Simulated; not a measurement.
# Spin valve Cu(110) / 4 Ni(110) / 7 Cu(110) / 4 Ni(110) / Cu(110) and its spacer series, part 2 of 3

Aim: conductance with parallel and antiparallel films against the spacer's thickness, first Cu(110) / 4 Ni(110) / 7 Cu(110) / 4 Ni(110) / Cu(110).

unnamed code; plane-wave DFT, PBE, PAW files, collinear spin; ballistic transport by layer matching (Landauer), zero bias; PAW set soft_1.

So far, junction conductance per cell (G₀): step 2 (parallel, 7-layer spacer) 0.822. Also absolute magnetization (μB): step 2 4.53.

In doubt: warnings of the run leave room for a lower electronic state (step 6), so energies may not be the lowest and differences between runs may mislead.

## 3. Antiparallel, 7-layer spacer, alignment antiparallel

The second film's moments are reversed.

File input.yaml:

```yaml
crystal:
  lattice:
    - [2.5561627297, 0.0, 0.0]
    - [0.0, 3.61496, 0.0]
    - [0.0, 0.0, 35.0337147794]
  atoms:
    - { symbol: Cu, position: [0.0, 0.0, 0.0182407343] }
    - { symbol: Cu, position: [0.5, 0.5, 0.0547222029] }
    - { symbol: Cu, position: [0.0, 0.0, 0.0912036714] }
    - { symbol: Cu, position: [0.5, 0.5, 0.12768514] }
    - { symbol: Cu, position: [0.0, 0.0, 0.1641666086] }
    - { symbol: Cu, position: [0.5, 0.5, 0.2006480772] }
    - { symbol: Ni, position: [0.0, 0.0, 0.2357869757], spin: 1.0 }
    - { symbol: Ni, position: [0.5, 0.5, 0.2695833043], spin: 1.0 }
    - { symbol: Ni, position: [0.0, 0.0, 0.3033796329], spin: 1.0 }
    - { symbol: Ni, position: [0.5, 0.5, 0.3371759614], spin: 1.0 }
    - { symbol: Cu, position: [0.0, 0.0, 0.37231486] }
    - { symbol: Cu, position: [0.5, 0.5, 0.4087963286] }
    - { symbol: Cu, position: [0.0, 0.0, 0.4452777971] }
    - { symbol: Cu, position: [0.5, 0.5, 0.4817592657] }
    - { symbol: Cu, position: [0.0, 0.0, 0.5182407343] }
    - { symbol: Cu, position: [0.5, 0.5, 0.5547222029] }
    - { symbol: Cu, position: [0.0, 0.0, 0.5912036714] }
    - { symbol: Ni, position: [0.5, 0.5, 0.62634257], spin: -1.0 }
    - { symbol: Ni, position: [0.0, 0.0, 0.6601388986], spin: -1.0 }
    - { symbol: Ni, position: [0.5, 0.5, 0.6939352271], spin: -1.0 }
    - { symbol: Ni, position: [0.0, 0.0, 0.7277315557], spin: -1.0 }
    - { symbol: Cu, position: [0.5, 0.5, 0.7628704542] }
    - { symbol: Cu, position: [0.0, 0.0, 0.7993519228] }
    - { symbol: Cu, position: [0.5, 0.5, 0.8358333914] }
    - { symbol: Cu, position: [0.0, 0.0, 0.87231486] }
    - { symbol: Cu, position: [0.5, 0.5, 0.9087963286] }
    - { symbol: Cu, position: [0.0, 0.0, 0.9452777971] }
    - { symbol: Cu, position: [0.5, 0.5, 0.9817592657] }
magnetization:
  spin_polarized: true
kpoints:
  mp_grid: { grid: [16, 12, 1] }
hamiltonian:
  xc: pbe
  pseudopotentials: { kind: paw, paw: { folder: soft_1 } }
scf:
  occupations: { method: fermi_dirac, width: 0.05 }
output:
  transmission:
    leads: [[0, 1]]
    kmesh: [18, 14]
    e_range: [-0.27, 0.27]
    de: 0.036
  write_potential: true
  write_density: true
  volumetric_format: npy
  elf: true
```

The run is started by

```bash
> dft run input.yaml --threads 8 --pin off --max-ram 15360MiB --backend cpu --events-out ev --progress --plain --runs-dir out
```

Numbers of over 12 decimals in the logs are rounded to 6 here.

What it wrote:

```text
[...]
Crystal: 28 atoms, lattice volume = 323.726 Å³
Basis set: ecut = 420 eV, 6341 PW (Γ)
Bands: 320, of which v1, the nominal top of the filled ones, is band 262 counted from 1 (261 counted from 0)
Symmetry: 4 space group operations
[...]
k-points: 63 of 192
[...]
Starting moments: Σ|m| = 8 μB on 8 of 28 sites
Starting magnetic order: antiferromagnet; an inversion exchanges its spin sublattices: spin-degenerate at every k-point
[...]
SCF iter   1: F=—  HF=-179232.498529 eV  |F-HF|=—  |Δ(HF+E_count)|=         —  Δρ=1.77e-1 (↑1.77e-1 ↓1.77e-1)  dr2=7.59e2  dr2_m=1.31e1  M=-0.000 μB ∫|m|=0.984 μB  β_m=0.30  ethr=3.10e-3  ⟨swp⟩=4.4  Hψ=121696  notcnv=0  defer=1014
[...]
SCF iter  24: F=-179221.141518 eV  HF=-179221.141518 eV  |F-HF|=7.59e-8  |Δ(HF+E_count)|=   3.29e-9  Δρ=2.41e-6 (↑2.41e-6 ↓2.41e-6)  dr2=8.09e-8  dr2_m=4.73e-9  M=0.000 μB ∫|m|=4.526 μB  ethr=1.91e-11  ⟨swp⟩=7.8  Hψ=161352  notcnv=0
SCF 1 converged in 24 iterations: F = -179221.141518 eV  dr2 = 8.09e-8
[...]
transmission: 896 of 8960 steps passed
transmission: 1792 of 8960 steps passed
[...]
transmission: 8960 of 8960 steps passed
[...]
SCF converged after 24 iterations
Magnetization: 0.0000 μB (262.0000 up, 262.0000 down)
Absolute magnetization: 4.5465 μB (∫|ρ↑−ρ↓|, with the PAW one-centre terms)
[...]
Per-site moments (μB) at R_I (Å): [(0.000172705, 1.054417), (0.0002254, 1.054417), (0.000354179, 1.054417), (-0.000994496, 1.054417), (-0.00296825, 1.035015), (0.00538717, 0.996211), (0.420663, 0.976809), (0.601576, 0.976809), (0.598496, 0.976809), (0.418107, 0.976809), (0.00520154, 0.996211), (-0.00294823, 1.035015), (-0.00116531, 1.054417), (2.748285935016805e-9, 1.054417), (0.00116531, 1.054417), (0.00294827, 1.03 [...]
Free energy (F): -179221.141518 eV
[...]
Internal energy: -179220.975548 eV  (E = F + TS)
E sigma→0 (E₀):  -179221.058533 eV
Entropy (-TS):   -0.165970 eV (-5.927 meV/atom)
Fermi energy:    16.692298 eV
[...]
--- Band table (eV; the first three rows and the last of 126) ---
  k-point 0 ↑: bands = [... 258 lower, 16.2115, 16.2515, 16.2717, 16.2956, 16.5554, 16.5836, 16.9865, 17.0868, ... 54 higher]
  k-point 1 ↑: bands = [... 258 lower, 16.1574, 16.2349, 16.2553, 16.2730, 16.4837, 16.6594, 16.9583, 17.0712, ... 54 higher]
  k-point 2 ↑: bands = [... 258 lower, 16.2013, 16.2050, 16.2092, 16.2197, 16.4293, 16.7112, 16.7326, 16.8834, ... 54 higher]
  k-point 62 ↓: bands = [... 258 lower, 17.4794, 17.4796, 17.5515, 17.5534, 18.5624, 18.5828, 18.6483, 18.6679, ... 54 higher]
--- Transmission ---
  basis      : 85 plane waves across, 56 finite elements along
  points     : 80, standing for a mesh of 18 x 14
[...]
filled         : 14.5 meV under the level at which it is neutral
    channels       : 1.369048e0 up, 1.369048e0 down
[...]
slowest decay  : 0.1422 /Å at (0.0556, 0.4286)
  junction   : crystal 0 to crystal 0, -0.00 to 32.48 Å
    transmission   : 6.955585e-1 up, 6.951983e-1 down
[...]
resistance     : 8.1890e-4 Ω µm² beyond half of each lead's own
```

Elapsed: 20 min, on 8 threads of Intel Xeon at 2.70GHz, shared host; peak memory 11 GiB.

This step gave:

| Quantity | Value |
| --- | --- |
| free energy | -179221.1415 eV |
| energy at zero smearing | -179221.0585 eV |
| absolute magnetization | 4.546 μB |
| step of the lead's potential | 2.9 meV |
| conductance of the junction | 5.90e14 S/m² |
| junction conductance per cell | 0.7040 G₀ |
| estimated errors of the junction's conductance | 0.8, 0.2, 10.5, 1.9, 1.2 % (energy step, band edges, k-mesh, leads' steps, distance from neutral) |
| area resistance that the stack adds (contact term taken off, spin by spin) | 0.8189 fΩ m² |

Per spin. The transmission, zone mean by energy, zero at the Fermi level:

```tsv
energy (eV)	T up	T down
-0.270	0.642	0.642
-0.234	0.609	0.609
-0.198	0.576	0.575
-0.162	0.564	0.564
-0.126	0.584	0.584
-0.090	0.625	0.625
-0.054	0.687	0.687
-0.018	0.701	0.701
0.018	0.696	0.695
0.054	0.742	0.742
0.090	0.773	0.773
0.126	0.799	0.799
0.162	0.815	0.820
0.198	0.853	0.853
0.234	0.863	0.863
0.270	0.900	0.900
```

Transmission over k1 and k2. At -0.0180 eV from the Fermi level (the log's summary may quote the solved energy on the other side of it), spin up.

Values, 14 rows by 16 columns, each cell a mean:
```
0.38 0.63 1.06 1.03 1.20 1.46 1.33 0.14 0.00 0.28 1.35 1.44 1.15 1.03 1.06 0.57
0.11 0.33 0.49 0.72 0.72 0.90 1.02 1.31 1.37 1.28 1.01 0.88 0.70 0.74 0.44 0.33
0.02 0.33 0.61 0.44 0.91 0.93 1.38 1.10 1.46 1.15 1.32 0.92 0.92 0.34 0.71 0.25
0.16 0.35 0.02 0.38 0.92 0.92 0.75 0.78 1.45 0.77 0.77 0.93 0.91 0.29 0.02 0.39
0.00 0.05 0.26 0.78 0.96 0.68 0.55 0.53 0.54 0.53 0.55 0.72 0.97 0.74 0.21 0.04
0.00 0.18 0.88 0.95 0.62 0.55 0.49 0.32 0.48 0.33 0.51 0.52 0.67 0.96 0.86 0.09
0.00 0.22 0.97 0.88 0.73 0.64 0.56 0.51 0.49 0.51 0.57 0.65 0.75 0.89 0.98 0.11
0.00 0.18 0.88 0.95 0.62 0.55 0.49 0.32 0.48 0.33 0.51 0.52 0.67 0.96 0.86 0.09
0.00 0.05 0.26 0.78 0.96 0.68 0.55 0.53 0.54 0.53 0.55 0.72 0.97 0.74 0.21 0.04
0.16 0.35 0.02 0.38 0.92 0.92 0.75 0.78 1.45 0.77 0.77 0.93 0.91 0.29 0.02 0.39
0.02 0.33 0.61 0.44 0.91 0.93 1.38 1.10 1.46 1.15 1.32 0.92 0.92 0.34 0.71 0.25
0.11 0.33 0.49 0.72 0.72 0.90 1.02 1.31 1.37 1.28 1.01 0.88 0.70 0.74 0.44 0.33
0.38 0.63 1.06 1.03 1.20 1.46 1.33 0.14 0.00 0.28 1.35 1.44 1.15 1.03 1.06 0.57
1.19 0.42 1.57 1.51 1.88 1.60 0.59 0.04 0.00 0.08 0.71 1.64 1.88 1.44 1.62 0.23
```
Columns: k1 (b1) from -0.5 to 0.444; rows upwards: k2 (b2) from -0.5 to 0.429.

Transmission over k1 and k2. At -0.0180 eV from the Fermi level (the log's summary may quote the solved energy on the other side of it), spin down.

Ten even steps from '_' (0.00) to '@' (1.88):
```
..::++++++##%%**______**%%##++++++::
__....==--====++######++====--==....
____==__++==++##++%%++##++==++__==__
__::____==++==--==%%==--==++==____::
______--++==::::::::::::::==++--____
____==++==::--::..::..::--::==++==__
____++====----::::::::::----====++__
____==++==::--::..::..::--::==++==__
______--++==::::::::::::::==++--____
__::____==++==--==%%==--==++==____::
____==__++==++##++%%++##++==++__==__
__....==--====++######++====--==....
..::++++++##%%**______**%%##++++++::
##__@@**@@@@##..______..##@@@@**@@__
```
Columns: k1 (b1) from -0.5 to 0.444; rows upwards: k2 (b2) from -0.5 to 0.429.

Spin density in the ca plane at fractional y = 0.000, with atoms of Cu and Ni within 0.2 Å of it.

Ten even steps from '0' (-2.0 e/Å³) to '9' (0.0 e/Å³), each cell a mean:
```
99999999999999999999999999747999966999999999
99999999999999999999999999989999999999999999
99999999999999999999999999999999999999999999
99999999999999999999999999999999999999999999
99999999999999999999999999999999999999999999
99999999999999999999999999999999999999999999
99999999999999999999999999868999977999999999
99999999999999999999999999605999844899999999
```
Columns run along c (16.0 Å, from fractional 0.38 to 0.84 of the cell), rows up along a (2.6 Å). Atoms in or near the plane, at fractional coordinates: Cu at (0.45, 0.00), Cu at (0.52, 0.00), Cu at (0.59, 0.00), Ni at (0.66, 0.00), Ni at (0.73, 0.00), Cu at (0.80, 0.00).

Valence density in the ca plane at fractional y = 0.000, with atoms of Cu and Ni within 0.2 Å of it. It is the smooth field of the valence electrons, not physical close to the nuclei.

Values in e/Å³, 5 rows by 16 columns, each cell a mean:
```
15  0 11  5  3 13  1 14  1  6 11  0 15  2  4 13
 1  0  1  0  0  1  0  1  0  0  1  0  1  0  0  1
 0  0  0  0  0  0  0  0  0  0  0  0  0  0  0  0
 3  0  2  1  1  3  0  3  1  1  2  0  3  1  1  2
29  0 22  9  4 23  1 25  2 10 21  1 29  3  7 25
```
Columns run along c (16.0 Å, from fractional 0.52 to 0.97 of the cell), rows up along a (2.6 Å). Atoms in or near the plane, at fractional coordinates: Cu at (0.52, 0.00), Cu at (0.59, 0.00), Ni at (0.66, 0.00), Ni at (0.73, 0.00), Cu at (0.80, 0.00), Cu at (0.87, 0.00), Cu at (0.95, 0.00).

ELF in the ca plane at fractional y = 0.000, with atoms of Cu and Ni within 0.2 Å of it. It is the smooth field of the valence electrons, not physical close to the nuclei.

Ten even steps from '0' (0.15) to '9' (0.96), each cell a mean:
```
32000003200005850002772000032000003200000320
00000000000001210000220000000000000000000000
00000000000100000100000010000001000000100000
00001000001110001110001111000011100001110000
00000000000100000100000010000001000000100000
00000000000000100000000010000000000000000000
11000001100003630001651000021000002100000210
65000006500007961003993000164000016400001640
```
Columns run along c (16.0 Å, from fractional 0.52 to 0.97 of the cell), rows up along a (2.6 Å). Atoms in or near the plane, at fractional coordinates: Cu at (0.52, 0.00), Cu at (0.59, 0.00), Ni at (0.66, 0.00), Ni at (0.73, 0.00), Cu at (0.80, 0.00), Cu at (0.87, 0.00), Cu at (0.95, 0.00).

The conductance of the junction is 5.9e14 S/m², 14 % under the 6.9e14 S/m² of the last finished run, no more than the error estimates, leads' steps apart, of 8.6 and 10 % together.

## 4. Magnetoresistance, 7-layer spacer

This step: plane-wave DFT, PBE, PAW files, collinear spin; ballistic transport by layer matching (Landauer), zero bias; (parallel - antiparallel) / antiparallel conductance; PAW set soft_1.

This step gave:

- parallel: 6.89e14
- antiparallel: 5.90e14
- magnetoresistance: 16.77 %

Parallel films pass 0.689 and antiparallel ones 0.590×10¹⁵ S/m², a magnetoresistance of 17 %: one spin passes both films easily only when they are parallel.

## 5. Coupling energy, 7-layer spacer

This step: plane-wave DFT, PBE, PAW files, collinear spin; ballistic transport by layer matching (Landauer), zero bias; (E parallel - E antiparallel) / 2A, printed in mJ/m^2; PAW set soft_1.

Numbers from this step:

```
E parallel less E antiparallel : 0.005500 eV
coupling of the two films      : 4.768 mJ/m²
```

The antiparallel state lies lower, by 5.5 meV per cell.

## 6. Parallel, 8-layer spacer, spacer layers 8

The spacer grows to 8 layers, parallel moments first.

This step: plane-wave DFT, PBE, PAW files, collinear spin; ballistic transport by layer matching (Landauer), zero bias; PAW set soft_1.

System of this step: Cu(110) / 4 Ni(110) / 8 Cu(110) / 4 Ni(110) / Cu(110). The cell holds 28 atoms: 20 Cu and 8 Ni. Cell: a = 2.556 Å, b = 3.615 Å, c = 35.034 Å, α = 90.0°, β = 90.0°, γ = 90.0°. It derives from Cu and Ni. Regions: lead, 12 atoms (12 Cu); films, 16 atoms (8 Ni and 8 Cu). The structure is stacked along c, and the current runs across the ab planes.

input.yaml: that of step 3 with these lines changed.

```diff
@@ -23,7 +23,7 @@
     - { symbol: Cu, position: [0.0, 0.0, 0.5912036714] }
-    - { symbol: Ni, position: [0.5, 0.5, 0.62634257], spin: -1.0 }
-    - { symbol: Ni, position: [0.0, 0.0, 0.6601388986], spin: -1.0 }
-    - { symbol: Ni, position: [0.5, 0.5, 0.6939352271], spin: -1.0 }
-    - { symbol: Ni, position: [0.0, 0.0, 0.7277315557], spin: -1.0 }
-    - { symbol: Cu, position: [0.5, 0.5, 0.7628704542] }
+    - { symbol: Cu, position: [0.5, 0.5, 0.62768514] }
+    - { symbol: Ni, position: [0.0, 0.0, 0.6628240386], spin: 1.0 }
+    - { symbol: Ni, position: [0.5, 0.5, 0.6966203671], spin: 1.0 }
+    - { symbol: Ni, position: [0.0, 0.0, 0.7304166957], spin: 1.0 }
+    - { symbol: Ni, position: [0.5, 0.5, 0.7642130243], spin: 1.0 }
     - { symbol: Cu, position: [0.0, 0.0, 0.7993519228] }
@@ -52,2 +52 @@
   volumetric_format: npy
-  elf: true
```

What it wrote:

```text
[...]
Crystal: 28 atoms, lattice volume = 323.726 Å³
Basis set: ecut = 420 eV, 6341 PW (Γ)
Bands: 320, of which v1, the nominal top of the filled ones, is band 262 counted from 1 (261 counted from 0)
Symmetry: 8 space group operations
[...]
k-points: 63 of 192
[...]
Starting moments: Σ|m| = 8 μB on 8 of 28 sites
[...]
points     : 80, standing for a mesh of 18 x 14
[...]
filled         : 14.1 meV under the level at which it is neutral
    channels       : 1.369048e0 up, 1.369048e0 down
[...]
slowest decay  : 0.1425 /Å at (0.0556, 0.4286)
  junction   : crystal 0 to crystal 0, -0.00 to 32.48 Å
    transmission   : 1.096476e0 up, 6.972328e-1 down
[...]
resistance     : 3.7937e-4 Ω µm² beyond half of each lead's own
[key lines of the parts left out:]
SCF converged after 25 iterations
Magnetization: 3.7842 μB (263.8921 up, 260.1079 down)
Free energy (F): -179221.131989 eV
Fermi energy:    16.693393 eV
```

Elapsed: 14 min, on 8 threads; peak memory 10 GiB; 1.6 h of CPU time.

Numbers from this step:

```
free energy                                                                : -179221.1320 eV
energy at zero smearing                                                    : -179221.0470 eV
magnetization                                                              : 3.784 μB
absolute magnetization                                                     : 4.544 μB
step of the lead's potential                                               : 7.6 meV
lead conductance per cell                                                  : 1.364 G₀
conductance of the junction                                                : 7.29e14 S/m²
junction conductance per cell                                              : 0.8693 G₀
estimated errors of the junction's conductance                             : 0, 1.4, 8, 38.3, 1 % (energy step, band edges, k-mesh, leads' steps, distance from neutral)
area resistance that the stack adds (contact term taken off, spin by spin) : 0.3794 fΩ m²
```

Per spin. The transmission, zone mean by energy, zero at the Fermi level:

```tsv
energy (eV)	T up	T down
-0.270	0.968	0.547
-0.234	1.01	0.505
-0.198	0.986	0.427
-0.162	0.998	0.523
-0.126	1.01	0.532
-0.090	1.03	0.575
-0.054	1.04	0.611
-0.018	1.06	0.671
0.018	1.10	0.697
0.054	1.08	0.707
0.090	1.08	0.759
0.126	1.10	0.758
0.162	1.09	0.787
0.198	1.11	0.811
0.234	1.11	0.841
0.270	1.11	0.863
```

The conductance of the junction is 7.3e14 S/m², 23 % over the 5.9e14 S/m² of the last finished run. The estimate from the leads' steps, 38 %, is larger still.

## 7. Antiparallel, 8-layer spacer, spacer layers 8, alignment antiparallel

The second film's moments are reversed.

input.yaml: that of step 6 with these lines changed.

```diff
@@ -24,6 +24,6 @@
     - { symbol: Cu, position: [0.5, 0.5, 0.62768514] }
-    - { symbol: Ni, position: [0.0, 0.0, 0.6628240386], spin: 1.0 }
-    - { symbol: Ni, position: [0.5, 0.5, 0.6966203671], spin: 1.0 }
-    - { symbol: Ni, position: [0.0, 0.0, 0.7304166957], spin: 1.0 }
-    - { symbol: Ni, position: [0.5, 0.5, 0.7642130243], spin: 1.0 }
+    - { symbol: Ni, position: [0.0, 0.0, 0.6628240386], spin: -1.0 }
+    - { symbol: Ni, position: [0.5, 0.5, 0.6966203671], spin: -1.0 }
+    - { symbol: Ni, position: [0.0, 0.0, 0.7304166957], spin: -1.0 }
+    - { symbol: Ni, position: [0.5, 0.5, 0.7642130243], spin: -1.0 }
     - { symbol: Cu, position: [0.0, 0.0, 0.7993519228] }
```

What it wrote:

```text
[...]
Crystal: 28 atoms, lattice volume = 323.726 Å³
Basis set: ecut = 420 eV, 6341 PW (Γ)
Bands: 320, of which v1, the nominal top of the filled ones, is band 262 counted from 1 (261 counted from 0)
Symmetry: 4 space group operations
[...]
k-points: 63 of 192
[...]
Starting moments: Σ|m| = 8 μB on 8 of 28 sites
[...]
points     : 80, standing for a mesh of 18 x 14
[...]
filled         : 13.3 meV under the level at which it is neutral
    channels       : 1.369048e0 up, 1.369048e0 down
[...]
slowest decay  : 0.1426 /Å at (0.0556, 0.4286)
  junction   : crystal 0 to crystal 0, -0.00 to 32.48 Å
    transmission   : 7.506415e-1 up, 7.510637e-1 down
[...]
resistance     : 6.5079e-4 Ω µm² beyond half of each lead's own
[key lines of the parts left out:]
SCF converged after 25 iterations
Magnetization: -0.0000 μB (262.0000 up, 262.0000 down)
Free energy (F): -179221.136627 eV
Fermi energy:    16.693658 eV
```

Wall time 19 min (8 threads); peak memory 10 GiB.

This step gave:

```yaml
free_energy: -179221.1366 eV
energy_at_zero_smearing: -179221.0537 eV
absolute_magnetization: 4.572 μB
step_of_the_lead_s_potential: 7.4 meV
conductance_of_the_junction: 6.55e14 S/m²
junction_conductance_per_cell: 0.7817 G₀
estimated_errors_of_the_junction_s_conductance: 6.4, 0.1, 15.5, 50704, 1.3 % (energy step, band edges, k-mesh, leads' steps, distance from neutral)
area_resistance_that_the_stack_adds_contact_term_taken_off_spin_by_spin: 0.6508 fΩ m²
```

Per spin. The transmission, zone mean by energy, zero at the Fermi level:

```tsv
energy (eV)	T up	T down
-0.270	0.623	0.613
-0.234	0.586	0.586
-0.198	0.593	0.590
-0.162	0.598	0.597
-0.126	0.629	0.629
-0.090	0.662	0.662
-0.054	0.732	0.733
-0.018	0.749	0.749
0.018	0.751	0.751
0.054	0.809	0.809
0.090	0.831	0.831
0.126	0.870	0.870
0.162	0.869	0.869
0.198	0.873	0.873
0.234	0.865	0.865
0.270	0.894	0.894
```

The conductance of the junction is 6.6e14 S/m², 10 % under the 7.3e14 S/m² of the last finished run, within the error estimates, leads' steps apart, of 8 and 16 %. The estimate from the leads' steps, 50704 %, is larger still.

## 8. Magnetoresistance, 8-layer spacer

This step: plane-wave DFT, PBE, PAW files, collinear spin; ballistic transport by layer matching (Landauer), zero bias; (parallel - antiparallel) / antiparallel conductance; PAW set soft_1.

This step gave:

* parallel: 7.29e14
* antiparallel: 6.55e14
* magnetoresistance: 11.21 %

Parallel films pass 0.729 and antiparallel ones 0.655×10¹⁵ S/m², a magnetoresistance of 11 %: one spin passes both films easily only when they are parallel.

## 9. Coupling energy, 8-layer spacer

This step: plane-wave DFT, PBE, PAW files, collinear spin; ballistic transport by layer matching (Landauer), zero bias; (E parallel - E antiparallel) / 2A, printed in mJ/m^2; PAW set soft_1.

This step gave:

| Quantity | Value |
| --- | --- |
| E parallel less E antiparallel | 0.006667 eV |
| coupling of the two films | 5.780 mJ/m² |

The antiparallel state lies lower, by 6.7 meV per cell.

(Part 2 of 3 ends here.)

[Logs are printed without paths, hosts, clocks, repeated set-up lines and the standing remarks that a program may print on its own settings, such as how far it seeks lower states.]

[Hosts, paths, dates, database ids (printed as entryN), source tags and the programs' standing remarks are cut or masked in the printed files.]
